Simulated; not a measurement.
# SrHfO3 (model cell, started as cubic perovskite with Hf in the octahedra): a soft mode frozen in, part 3 of 3

Which phase does SrHfO3 (model cell, started as cubic perovskite with Hf in the octahedra) fall into along its unstable mode, and how much energy does it gain?

DFT PBEsol, scalar-relativistic, plane waves, PAW; PAW set soft_1.

So far. Step 4 (The mode frozen in, largest atomic shift 0.45 Å): The run ends at a pressure of -3.32 GPa, with forces up to 0.11 eV/Å. Step 5 (Energy along the mode, all amplitudes (two of the runs …): The lowest of the steps tried is at 0.45 Å, 27.4 meV/atom below the parent; the bottom of the well need not coincide with a step.

The structure was built from a prototype and need not be the compound's stable phase.

**6. Relaxation from the frozen mode (continued)**

Step by step:

| step | energy less that of the first step (eV) | largest force component (eV/Å) | pressure (GPa) | volume (Å³) |
| --- | --- | --- | --- | --- |
| 1 | 0.0000 | 0.1076 | -3.32 | 276.95 |
| 2 | -0.1391 | 0.0451 | 1.87 | 267.89 |
| 3 | -0.1507 | 0.0128 | 0.08 | 270.59 |
| 4 | -0.1496 | 0.0290 | 0.20 | 270.68 |
| 5 | -0.1508 | 0.0041 | 0.00 | 270.75 |
| 6 | -0.1508 | 0.0006 | 0.00 | 270.74 |
| 7* | -0.1393 | 0.0007 | -0.09 | 270.74 |
| 8 | -0.1398 | 0.0001 | 0.00 | 270.58 |
| 9* | -0.1394 | 0.0001 | 0.00 | 270.58 |

Relaxation steps marked * repeat the geometry before them on a plane-wave basis chosen anew for their cell, so energy and pressure can jump there. Relaxation step 4 was tried and not accepted.

Forces are held to the 16 operations that the run works with; a distortion that breaks them can't arise in this run.

| conventional cell, symmetrised | before | after | change |
| --- | --- | --- | --- |
| a (Å) | 5.807 | 5.717 | -1.5 % |
| b (Å) | 5.807 | 5.717 | -1.5 % |
| c (Å) | 16.425 | 16.556 | +0.8 % |
| volume (Å³/atom) | 13.85 | 13.53 | -2.3 % |

The atoms that moved most (Å, as changes of fractional coordinates times the final cell):

| atom | dx | dy | dz | length |
| --- | --- | --- | --- | --- |
| O11 | 0.004 | -0.012 | 0.000 | 0.013 |
| O14 | -0.004 | 0.000 | 0.012 | 0.013 |
| O16 | 0.004 | 0.000 | -0.012 | 0.013 |
| O13 | -0.004 | 0.000 | -0.012 | 0.013 |
| O9 | -0.004 | 0.012 | 0.000 | 0.013 |
| O15 | 0.004 | 0.000 | 0.012 | 0.013 |
| O10 | -0.004 | -0.012 | 0.000 | 0.013 |
| O12 | 0.004 | 0.012 | 0.000 | 0.013 |

Numbers from this step:

* pressure: -0.002416 GPa
* gap on the k-mesh: 3.870 eV
* volume per atom: 13.53 Å³

The distorted start has space group I4/mcm; the relaxation ends in I4/mcm.

**7. The new phase in its own primitive cell**

The relaxed structure is symmetrised, reduced to its primitive cell and relaxed tightly, as its phonons need.

input.yaml

```yaml
crystal:
  lattice:
    - [-2.8585758548, 2.8585758548, 8.2781447416]
    - [2.8585758548, -2.8585758548, 8.2781447416]
    - [2.8585758548, 2.8585758548, -8.2781447416]
  atoms:
    - { symbol: Sr, position: [0.5, 0.0, 0.5] }
    - { symbol: Sr, position: [0.0, 0.5, 0.5] }
    - { symbol: Sr, position: [0.75, 0.25, 0.5] }
    - { symbol: Sr, position: [0.25, 0.75, 0.5] }
    - { symbol: Hf, position: [0.625172479, 0.625172479, 0.0] }
    - { symbol: Hf, position: [0.125172479, 0.125172479, 0.0] }
    - { symbol: Hf, position: [0.874827521, 0.874827521, 0.0] }
    - { symbol: Hf, position: [0.374827521, 0.374827521, 0.0] }
    - { symbol: O, position: [0.8189261733, 0.3189261733, 0.8873507778] }
    - { symbol: O, position: [0.4315753955, 0.9315753955, 0.1126492222] }
    - { symbol: O, position: [0.1810738267, 0.6810738267, 0.1126492222] }
    - { symbol: O, position: [0.5684246045, 0.0684246045, 0.8873507778] }
    - { symbol: O, position: [0.3189261733, 0.4315753955, 0.5] }
    - { symbol: O, position: [0.9315753955, 0.8189261733, 0.5] }
    - { symbol: O, position: [0.6810738267, 0.5684246045, 0.5] }
    - { symbol: O, position: [0.0684246045, 0.1810738267, 0.5] }
    - { symbol: O, position: [0.75, 0.75, 0.0] }
    - { symbol: O, position: [0.25, 0.25, 0.0] }
    - { symbol: O, position: [0.0, 0.0, 0.0] }
    - { symbol: O, position: [0.5, 0.5, 0.0] }
kpoints:
  mp_grid: { grid: [6, 6, 6] }
hamiltonian:
  xc: pbesol
  pseudopotentials: { kind: paw, paw: { folder: soft_1 }, xc_functional: pbe }
scf:
  occupations: { method: fixed }
output:
  forces: true
  stress: true
  eigenvalues: true
relax:
  adjacent_minimum: "off"
  f_tol: 0.001
  max_steps: 60
  cell: { stress_tol: 0.01 }
```

The run is started by

```console
$ dft run input.yaml --threads 8 --pin off --max-ram 16384MiB --backend cpu --events-out ev --progress --plain --runs-dir out
```

Numbers of over 12 decimals in the logs are rounded to 6 here.

Output:

```text
[...]
- { symbol: O, position: [0.568425, 0.068425, 0.887351] }
    - { symbol: O, position: [0.318926, 0.4315753955, 0.5] }
    - { symbol: O, position: [0.931575, 0.818926, 0.5] }
    - { symbol: O, position: [0.6810738267, 0.5684246045, 0.5] }
    - { symbol: O, position: [0.068425, 0.181074, 0.5] }
    - { symbol: O, position: [0.75, 0.75, 0.0] }
    - { symbol: O, position: [0.25, 0.25, 0.0] }
    - { symbol: O, position: [0.0, 0.0, 0.0] }
    - { symbol: O, position: [0.5, 0.5, 0.0] }
[key lines of the parts left out:]
SCF converged after 7 iterations
Free energy (F): -83131.809383 eV
Fermi energy:    10.404848 eV
P = ⅓ Tr σ = -0.0030 GPa (-0.030 kbar)
```

Elapsed: 33 s, on 8 threads of Intel Xeon at 2.70GHz, shared host; peak memory 2 GiB.

Little changed from the start: no atom moved by 0.005 Å and no cell edge by 0.1 %.

This step gave:

```yaml
pressure: -0.003028 GPa
direct_gap_on_mesh: 3.882 eV
```

The largest force component left is 0.051 meV/Å and the pressure is -0.003 GPa, within the tolerances set. The cell now holds 13.53 Å³/atom.

**8. The phases reached**

The phases reached along the modes that were followed are set side by side.

Energies are those of the first relaxation, on the mesh of the frozen mode; space group, volume and gap are those of the last relaxation. Phases, by row:

| mode frozen in | space group | energy from parent (meV/atom) | volume (Å³/atom) | gap on mesh (eV) | lowest zone-centre optical mode (cm⁻¹) | largest shift (Å) |
| --- | --- | --- | --- | --- | --- | --- |
| parent | Pm-3m | 0 | 13.85 | 3.724 | – | – |
| q = (-0.5, -0.5, -0.5), 176i cm⁻¹ | I4/mcm | -38.23 | 13.51 | 4.093 | -79.5 | 0.464 |
| q = (-0.5, -0.5, -0.5), 176i cm⁻¹ | R-3c | -40.26 | 13.54 | 4.068 | -41.6 | 0.384 |
| q = (-0.5, -0.5, -0.5), 176i cm⁻¹ | Imma | -42.48 | 13.52 | 4.002 | 73.8 | 0.468 |
| q = (0.25, -0.5, -0.5), 170i cm⁻¹ | I4/mcm | -34.39 | 13.53 | 3.87 | – | 0.455 |

**9. Results**

```yaml
unstable_mode_of_the_parent: q = (0.25, -0.5, -0.5), 170i cm⁻¹
depth_at_the_lowest_point_sampled: 27.4 meV/atom
largest_atomic_shift_at_that_point: 0.45 Å
space_group_reached_within_0p01_a: I4/mcm
energy_gained_over_the_parent_first_relaxation_on_the_mesh_of_the_frozen_mode: 34.4 meV/atom
volume_per_atom_phase_reached: 13.5 Å³
gap_on_the_k_mesh_phase_reached: 3.87 eV
```

What this shows: Along this mode the structure falls into I4/mcm, 34.4 meV/atom below the parent. At the parent's cell the well is 27.42 meV/atom deep on the steps tried, with its lowest point at a shift of 0.45 Å. Relaxing atoms and cell changes the gain by +6.97 meV/atom against the lowest step (energies at zero smearing). The modes of the phase reached were not computed on this path. Of the 4 patterns followed to their end from this parent, this one ends 8.09 meV/atom above the lowest, Imma. Each path keeps the symmetry of its pattern, so a lower phase may lie along a pattern not tried. Spin-orbit coupling is left out, which can matter for the heavy elements here. The PAW files were made for PBE and serve the other functionals too. The starting cell was built on a prototype and not taken from a measurement, so the phase need not exist.

[Logs are printed without paths, hosts, clocks, repeated set-up lines and the standing remarks that a program may print on its own settings, such as how far it seeks lower states.]

[Hosts, paths, dates, database ids (printed as entryN), source tags and the programs' standing remarks are cut or masked in the printed files.]
